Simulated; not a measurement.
# SiC (honeycomb monolayer): the G0W0 gap against the k mesh

Aim: the G0W0 gap of SiC (honeycomb monolayer) on a series of meshes, at fixed bands and cutoff.

Method: G0W0 on PBE, plane waves, PAW.

### Step 1. The starting structure

The cell holds 2 atoms: 1 Si and 1 C. Cell: a = 3.097 Å, b = 3.097 Å, c = 23.200 Å, α = 90.0°, β = 90.0°, γ = 120.0°. Vacuum lies along c.

The structure was relaxed with PBE. The runs that relaxed it are not among those shown. The default PAW set here is soft_2. Its files were made with PBE. The Coulomb interaction is cut off across the vacuum.

### Step 2. The 3×3×1 mesh

Now the one-shot GW correction: screening in the RPA, then the self-energy of the levels asked for.

Input file input.yaml:

```yaml
crystal:
  lattice:
    - [3.0965798456, 0.0, 0.0]
    - [-1.5482899228, 2.6817168112, 0.0]
    - [0.0, 0.0, 23.2]
  atoms:
    - { symbol: Si, position: [0.3333333333, 0.6666666667, 0.4999996192] }
    - { symbol: C, position: [0.6666666667, 0.3333333333, 0.5000003808] }
  periodic: [true, true, false]
kpoints:
  mp_grid: { grid: [3, 3, 1] }
hamiltonian:
  xc: pbe
scf:
  occupations: { method: fixed }
gw:
  n_empty_bands: 234
  ecut_chi: 66.0
  qp_bands: [v2, c2]
  qp_kpoints: band_edges
  screening: { model: contour_deformation }
```

On the command line:

```sh
> dft run input.yaml --threads 3 --pin off --max-ram 64512MiB --backend cuda --events-out ev --progress --plain --runs-dir out --devices 1 --max-vram 24GiB  # rebuilt from the run's record
```

Numbers of over 12 decimals in the logs are rounded to 6 here.

The log of the run:

```text
Warning: the atoms were moved onto the symmetric positions of the space group found under crystal.symmetry.tolerance 1.0e-5 (fractional; no operation is sought that the atoms, as they stand in a round, miss by more than twice it, and no atom is moved by as much as it), and the run uses the moved positions. Before a round's move an operation carried an atom to 1.77e-5 Å from where it should land, the largest such dist [...]
GPUs: using 1 of 1 available (devices: 1).
Engine: dft, x86_64-unknown-linux-gnu
Pseudopotentials: kind: paw
Pseudopotential: Si, paw, valence charge 4, recommended cutoff 420 eV (normal), Si.paw
Pseudopotential: C, paw, valence charge 4, recommended cutoff 420 eV (normal), C.paw
Functional definition: PBE
  parameter kappa = 0.804
  parameter beta = 0.066725
  exchange = pbe_x(kappa = kappa, mu = beta*pi^2/3)
  correlation = pbe_c(beta = beta)
device memory: the entry about to start is reckoned to put 1.1 GiB on a device that reports 51.2 GiB free (of which the cap on the GPU budget leaves the run 24.0 GiB)
GPU FFT provider: cuFFT
GPU libraries: cuBLAS 13.8.2, cuFFT 12.4.0, cuSOLVER 12.3.4
Crystal: 2 atoms, lattice volume = 192.656 Å³
Basis set: ecut = 420 eV, 3737 PW (Γ)
Bands: 8, of which v1, the nominal top of the filled ones, is band 4 counted from 1 (3 counted from 0)
Symmetry: 12 space group operations
Space group: P-6m2 (ITA 187), of the structure as read, at distance tolerance 5.8e-5 Å
k-points: 3 of 9 (time reversal used)
Non-local potential: Si, projectors of the file, l = 0: 2, l = 1: 2, l = 2: 2
Non-local potential: C, projectors of the file, l = 0: 2, l = 1: 2, l = 2: 1
PAW form: soft (Blöchl's): semilocal exchange-correlation on the pseudo side does not see the compensation charge
PAW one-centre angular grid: Si, 110 points (default); XC on 64 Gauss nodes
PAW one-centre angular grid: C, 110 points (default); XC on 64 Gauss nodes
Initial density: superposition of atomic densities (neutral atoms: chi_scale 0, normalization atom), corrected by the library's trained network
Initial wavefunctions: pseudopotential atomic-orbital guess
GPU buffer pool allocated for 92160 grid points (all kernels)
GPU transforms: local potential and band sums: pruned to the plane-wave sphere, on 24×24×160
Functional: x = pbe(κ = 0.804, μ = 0.219515), c = pbe(β = 0.066725)
SCF iter   1: F=—  HF=-885.963418 eV  |F-HF|=—  |Δ(HF+E_count)|=         —  Δρ=2.40e-3  dr2=1.40e-2  ethr=1.77e-3  ⟨swp⟩=6.7  Hψ=210  notcnv=0  defer=5
preconditioner: auto → none  [insulator: Δε(μ)=2.550 eV  Ē_g=11.179 eV  n_scr=10 (ndim 8)  ℏωp=7.6 eV  f_vac=0.786  ε∞_Penn≈1.5]
SCF iter   2: F=—  HF=-885.961453 eV  |F-HF|=—  |Δ(HF+E_count)|=   1.97e-3  Δρ=1.22e-3  dr2=1.96e-3  ethr=1.74e-4  ⟨swp⟩=3.0  Hψ=66  notcnv=0  defer=6
SCF iter   3: F=—  HF=-885.961283 eV  |F-HF|=—  |Δ(HF+E_count)|=   1.70e-4  Δρ=5.00e-4  dr2=2.15e-4  ethr=2.45e-5  ⟨swp⟩=3.3  Hψ=55  notcnv=0  defer=6
SCF iter   4: F=—  HF=-885.961505 eV  |F-HF|=—  |Δ(HF+E_count)|=   2.22e-4  Δρ=8.80e-5  dr2=5.84e-6  ethr=2.69e-6  ⟨swp⟩=3.3  Hψ=44  notcnv=0  defer=6
SCF iter   5: F=—  HF=-885.961525 eV  |F-HF|=—  |Δ(HF+E_count)|=   2.01e-5  Δρ=1.23e-5  dr2=1.84e-7  ethr=7.30e-8  ⟨swp⟩=3.0  Hψ=43  notcnv=0  defer=6
SCF iter   6: F=-885.961526 eV  HF=-885.961526 eV  |F-HF|=1.81e-9  |Δ(HF+E_count)|=   5.55e-7  Δρ=1.84e-6  dr2=5.01e-9  ethr=1.25e-9  ⟨swp⟩=10.0  Hψ=184  notcnv=0
SCF 1 converged in 6 iterations: F = -885.961526 eV  dr2 = 5.01e-9
[...]
device memory: the entry about to start is reckoned to put 1.7 GiB on a device that reports 51.2 GiB free (of which the cap on the GPU budget leaves the run 24.0 GiB)
NSCF: frozen V_eff on 3 k-points
[...]
device memory: the entry about to start is reckoned to put 4.7 GiB on a device that reports 51.2 GiB free (of which the cap on the GPU budget leaves the run 24.0 GiB)
NSCF: frozen V_eff on 3 k-points
G₀W₀ screening: q 1/3
[... further progress lines ...]
device memory: the entry about to start is reckoned to put 0.4 GiB on a device that reports 51.1 GiB free (of which the cap on the GPU budget leaves the run 24.0 GiB)
NSCF: frozen V_eff on 1 k-points
SCF converged after 6 iterations
Free energy (F): -885.961526 eV
Harris-Foulkes:  -885.961526 eV  (|F-HF|=1.81e-9)
Internal energy: -885.961526 eV  (E = F + TS)
E sigma→0 (E₀):  -885.961526 eV
Fermi energy:    -4.950601 eV
--- Per-component energies (eV) ---
  E_band       = -84.361387
  E_kinetic    = 132.263411
  E_local      = -3744.570420  (includes V_loc(G=0)·N_el)
  E_nonlocal   = 52.306067
  E_hartree    = 1795.639585
  E_xc         = -103.365198
  E_vxc        = -106.357855  (∫ρ·V_xc dr)
  E_paw        = -612.153867  (= ΣΔE_a)
  E_vpaw       = -9.280752  (= ΣTr[D̂ρ^β])
  E_aug_tail   = 0.000015  (compensation charges beyond the density's cutoff)
  E_ewald      = 1593.918881
  E_smearing   = -0.000000  (= −TS)
  E_closure    = -0.000000  (closes the sum)
  Σ components = -885.961526   (vs F -885.961526, Δ=0.00e0)
--- Band table (eV) ---
  k-point 0: bands = ["-18.6499", "-8.7545", "-6.2667", "-6.2667", "-1.9510 (-1.9510°)", "-0.3145 (-0.3262°)", "0.2582", "0.8140"]
  k-point 1: bands = ["-16.9171", "-10.9624", "-7.4960", "-6.9374", "-0.8500", "-0.5908", "1.0600", "2.1335"]
  k-point 2: bands = ["-15.0822", "-12.2513", "-10.6213", "-4.9506", "-2.4696", "1.8811", "2.2445", "3.8233"]
  ° read free of the cell's end (the report's vacuum.weakly_bound_levels)
--- G₀W₀: contour deformation, 6 samples at zero and on the imaginary axis and 1 off it, 9 q-points, 234 empty bands' worth ---
  eigenvalues of the whole cell's RPA ε∞ on this k-mesh (on a slab, of 1 + 4πα/V) = 1.1086, 2.7253, 2.7253; static W/v taken at q = 0 is 0.571615
  gw.qp_kpoints: band_edges: 3 of 3 stored k-points solved, in 1 pass; an edge of the gap read off the rows below is read off those points alone
    ik  band        ε_KS         Σx   Σc(E_QP)       V_xc       Z   E_QP_lin       E_QP  E_QP is
     0     3     -6.2667   -19.7170     3.1393   -16.1460  0.7050    -6.7059    -6.6982  root
     0     4     -6.2667   -19.7170     3.1393   -16.1460  0.7050    -6.7059    -6.6982  root
     0     5     -1.9510    -3.4890    -2.9364    -6.7586  0.7790    -1.6140    -1.6178  root
     0     6     -0.3145    -0.7323    -1.3358    -2.1402  0.8665    -0.2423    -0.2424  root
     1     3     -7.4960   -19.6447     3.4056   -15.7080  0.6950    -8.0397    -8.0271  root
     1     4     -6.9374   -14.7519     2.3399   -11.7898  0.6938    -7.5776    -7.5596  root
     1     5     -0.8500    -6.4062    -4.3195   -11.4834  0.7269    -0.0661    -0.0924  root
     1     6     -0.5908    -6.4896    -4.0337   -11.2234  0.7152     0.1324     0.1092  root
     2     3    -10.6213   -18.4840     4.0192   -13.8565  0.6431   -11.2566   -11.2296  root
     2     4     -4.9506   -15.6779     1.9062   -13.3269  0.7105    -5.4030    -5.3953  root
     2     5     -2.4696    -6.2627    -3.8805   -10.7046  0.7266    -1.8953    -1.9082  root
     2     6      1.8811    -3.1169    -3.8908    -7.4157  0.7433     2.2964     2.2890  root
```

Wall time 4.7 s (1 × NVIDIA H100 80GB HBM3 (shared by 3 runs) with 3 threads of AMD EPYC 7R13 (Zen 3), shared host); peak memory 1.1 GiB; 4.7 s of CPU time.

This step gave:

```yaml
bands_summed: 238
plane_waves_in_the_screening_matrix: 223
q_points_in_the_mesh: 9
g0w0_gap_on_the_mesh: 3.487 eV
k_of_the_valence_top: 0.3333, 0.3333, 0
k_of_the_conduction_bottom: 0.3333, 0.3333, 0
starting_gap_on_the_mesh: 2.481 eV
z_at_the_valence_top: 0.7105
z_at_the_conduction_bottom: 0.7266
least_direct_g0w0_gap_on_the_computed_points: 3.487 eV
```

The gap on the mesh goes from 2.48 eV to 3.49 eV, a correction of +1.01 eV. Between the two edge states, bare exchange in place of the xc potential would open the gap by 6.79 eV, and correlation takes back 5.79 eV.

### Step 3. The 6×6×1 mesh

Only the mesh changes. It samples the long-range screening, which converges on its own terms.

Changes to input.yaml since step 2:

```diff
@@ -10,3 +10,3 @@
 kpoints:
-  mp_grid: { grid: [3, 3, 1] }
+  mp_grid: { grid: [6, 6, 1] }
 hamiltonian:
```

The log of the run:

```text
[...]
GPUs: using 1 of 1 available (devices: 1).
[...]
GPU FFT provider: cuFFT
GPU libraries: cuBLAS 13.8.2, cuFFT 12.4.0, cuSOLVER 12.3.4
Crystal: 2 atoms, lattice volume = 192.656 Å³
Basis set: ecut = 420 eV, 3737 PW (Γ)
Bands: 8, of which v1, the nominal top of the filled ones, is band 4 counted from 1 (3 counted from 0)
Symmetry: 12 space group operations
[...]
k-points: 7 of 36 (time reversal used)
[...]
GPU buffer pool allocated for 92160 grid points (all kernels)
[...]
SCF iter   1: F=—  HF=-886.148919 eV  |F-HF|=—  |Δ(HF+E_count)|=         —  Δρ=1.07e-3  dr2=2.35e-3  ethr=1.77e-3  ⟨swp⟩=6.7  Hψ=486  notcnv=0  defer=13
[...]
SCF iter   6: F=-886.150422 eV  HF=-886.150422 eV  |F-HF|=1.10e-8  |Δ(HF+E_count)|=   5.00e-7  Δρ=2.06e-6  dr2=7.71e-9  ethr=1.25e-9  ⟨swp⟩=11.7  Hψ=483  notcnv=0
SCF 1 converged in 6 iterations: F = -886.150422 eV  dr2 = 7.71e-9
[...]
0     3     -6.3615   -19.3315     2.5961   -16.1323  0.7377    -6.9749    -6.9645  root
     0     4     -6.3615   -19.3315     2.5961   -16.1323  0.7377    -6.9749    -6.9645  root
     0     5     -1.9668    -3.5449    -2.7491    -6.8545  0.8012    -1.3980    -1.4062  root
     0     6     -0.3147    -0.7497    -1.2366    -2.1765  0.8858    -0.1239    -0.1246  root
     1     3     -8.0656   -19.4526     3.0805   -15.6781  0.7108    -8.7812    -8.7596  root
     1     4     -6.8335   -19.2913     2.7087   -15.9326  0.7331    -7.4964    -7.4835  root
     1     5     -1.3373    -3.3922    -2.7988    -6.7627  0.7969    -0.7564    -0.7656  root
     1     6      0.1810    -1.2010    -1.5027    -2.9903  0.8646     0.4695     0.4676  root
[...]
6     3    -10.6816   -18.5811     3.9175   -13.8831  0.6788   -11.5232   -11.4621  root
     6     4     -5.0291   -15.3933     1.4254   -13.3584  0.7366    -5.6487    -5.6386  root
     6     5     -2.4719    -6.5861    -3.4123   -10.7395  0.7523    -1.7144    -1.7307  root
     6     6      1.8833    -3.1336    -3.7195    -7.4324  0.7282     2.4322     2.4626  root
[key lines of the parts left out:]
SCF converged after 6 iterations
Free energy (F): -886.150422 eV
Fermi energy:    -5.029061 eV
```

The job ended after 6.2 s (1 × NVIDIA H100 80GB HBM3 (shared by 3 runs) with 3 threads; peak memory 1.2 GiB).

Numbers from this step:

```
bands summed                                 : 238
plane waves in the screening matrix          : 223
q-points in the mesh                         : 36
G0W0 gap on the mesh                         : 3.888 eV
k of the valence top                         : 0.3333, 0.3333, 0
k of the conduction bottom                   : 0, -0.5, 0
starting gap on the mesh                     : 2.543 eV
Z at the valence top                         : 0.7366
Z at the conduction bottom                   : 0.7604
least direct G0W0 gap on the computed points : 3.908 eV
```

Against the run with 3×3×1 mesh, 234 empty bands, screening to 66 eV, the gap moves by +0.40 eV, while the start moved by +0.06 eV. A band edge is found at another k point on this mesh.

### Step 4. The 9×9×1 mesh

Changes to input.yaml since step 3:

```diff
@@ -10,3 +10,3 @@
 kpoints:
-  mp_grid: { grid: [6, 6, 1] }
+  mp_grid: { grid: [9, 9, 1] }
 hamiltonian:
```

The log of the run:

```text
[...]
GPUs: using 1 of 1 available (devices: 1).
[...]
GPU FFT provider: cuFFT
GPU libraries: cuBLAS 13.8.2, cuFFT 12.4.0, cuSOLVER 12.3.4
Crystal: 2 atoms, lattice volume = 192.656 Å³
Basis set: ecut = 420 eV, 3737 PW (Γ)
Bands: 8, of which v1, the nominal top of the filled ones, is band 4 counted from 1 (3 counted from 0)
Symmetry: 12 space group operations
[...]
1     6     -0.0850    -0.8799    -1.3099    -2.4174  0.8808     0.1436     0.1427  root
[...]
11     3    -10.6828   -18.5859     3.9089   -13.8838  0.6602   -11.5094   -11.4760  root
    11     4     -5.0304   -15.3490     1.3765   -13.3595  0.7401    -5.6528    -5.6434  root
    11     5     -2.4717    -6.6302    -3.3652   -10.7401  0.7554    -1.7118    -1.7272  root
    11     6      1.8837    -3.1345    -3.6478    -7.4327  0.8164     2.5324     2.5340  root
[key lines of the parts left out:]
SCF converged after 6 iterations
Free energy (F): -886.153090 eV
Fermi energy:    -5.030383 eV
```

The job ended after 9.9 s (1 × NVIDIA H100 80GB HBM3 (shared by 3 runs) with 3 threads; peak memory 1.4 GiB; 16 s of CPU time).

Numbers from this step:

| Item | Value |
| --- | --- |
| bands summed | 238 |
| plane waves in the screening matrix | 223 |
| G0W0 gap on the mesh | 3.916 eV |
| k of the valence top | 0.3333, 0.3333, 0 |
| k of the conduction bottom | 0.3333, 0.3333, 0 |
| starting gap on the mesh | 2.559 eV |
| least direct G0W0 gap on the computed points | 3.916 eV |

Against the run with 6×6×1 mesh, 234 empty bands, screening to 66 eV, the gap moves by +0.03 eV. A band edge is found at another k point on this mesh.

### Step 5. The 12×12×1 mesh

Changes to input.yaml since step 4:

```diff
@@ -10,3 +10,3 @@
 kpoints:
-  mp_grid: { grid: [9, 9, 1] }
+  mp_grid: { grid: [12, 12, 1] }
 hamiltonian:
```

The log of the run:

```text
[...]
GPUs: using 1 of 1 available (devices: 1).
[...]
GPU FFT provider: cuFFT
GPU libraries: cuBLAS 13.8.2, cuFFT 12.4.0, cuSOLVER 12.3.4
Crystal: 2 atoms, lattice volume = 192.656 Å³
Basis set: ecut = 420 eV, 3737 PW (Γ)
Bands: 8, of which v1, the nominal top of the filled ones, is band 4 counted from 1 (3 counted from 0)
Symmetry: 12 space group operations
[...]
1     6     -0.1863    -0.8107    -1.2654    -2.2898  0.8846     0.0282     0.0274  root
[...]
18     3    -10.6830   -18.5866     3.9031   -13.8838  0.6563   -11.5061   -11.4827  root
    18     4     -5.0305   -15.3374     1.3665   -13.3596  0.7407    -5.6509    -5.6417  root
    18     5     -2.4719    -6.6410    -3.3562   -10.7401  0.7560    -1.7139    -1.7290  root
    18     6      1.8836    -3.1351    -3.6655    -7.4328  0.7820     2.5178     2.5158  root
[key lines of the parts left out:]
SCF converged after 6 iterations
Free energy (F): -886.153151 eV
Fermi energy:    -5.030474 eV
```

It took 29 s on 1 × NVIDIA H100 80GB HBM3 (shared by 3 runs) with 3 threads; peak memory 1.6 GiB; 52 s of CPU time.

Numbers from this step:

* bands summed: 238
* plane waves in the screening matrix: 223
* G0W0 gap on the mesh: 3.899 eV
* k of the valence top: 0.3333, 0.3333, 0
* k of the conduction bottom: 0, -0.5, 0
* starting gap on the mesh: 2.544 eV
* least direct G0W0 gap on the computed points: 3.913 eV

Against the run with 9×9×1 mesh, 234 empty bands, screening to 66 eV, the gap moves by −0.017 eV. A band edge is found at another k point on this mesh.

### Step 6. The meshes together

Times are wall times on 1 × NVIDIA H100 80GB HBM3 (shared by 3 runs) with 3 threads of AMD EPYC 7R13 (Zen 3), shared host, good to a factor of about two.

```
   mesh  points  irreducible  start (eV)  G0W0 (eV)  shift (eV)  mean of 1 + 4πα/V (set by the cell height)   time
  3×3×1       9            3       2.481      3.487      +1.006                                        2.19  4.7 s
  6×6×1      36            7       2.543      3.888      +1.345                                        1.80  6.2 s
  9×9×1      81           12       2.559      3.916      +1.358                                        1.78  9.9 s
12×12×1     144           19       2.544      3.899      +1.355                                        1.78   29 s
```

### Step 7. Results

* 3×3×1: 3.487 eV (shift +1.006)
* 6×6×1: 3.888 eV (shift +1.345)
* 9×9×1: 3.916 eV (shift +1.358)
* 12×12×1: 3.899 eV (shift +1.355)
* settings: PBE start, 234 empty bands, 66 eV

**Reading.** The shift is +1.01 eV on 3×3×1 and +1.35 eV on 12×12×1. On 12×12×1 the edges lie at (0.333, 0.333, 0.000) and (0.000, 0.500, 0.000), on 9×9×1 at (0.333, 0.333, 0.000) and (0.333, 0.333, 0.000), so these two shifts belong to different pairs of states. The mean of 1 + 4πα/V (set by the cell height) ranges from 1.78 to 2.19 and ends at 1.78; the coarsest mesh overstates it. The starting gap changes too, by 0.08 eV, since the meshes hold different points and converge the density differently. From 9 to 144 points the time grows 6.2-fold. Bands and cutoff are modest here, so the values stand off the basis limit.

[Paths, hosts, dates, memory and timing lines, banners, echoed tables and standing remarks are left out of the program output.]

[Logs are printed without paths, hosts, clocks, repeated set-up lines and the standing remarks that a program may print on its own settings, such as how far it seeks lower states.]

[Runs of the session that timed out or met a known fault of the program may be left out.]

[Cells called generated may have been cut or substituted from an entry of the Crystallography Open Database or the Materials Project.]

[Hosts, paths, dates, database ids (printed as entryN), source tags and the programs' standing remarks are cut or masked in the printed files.]
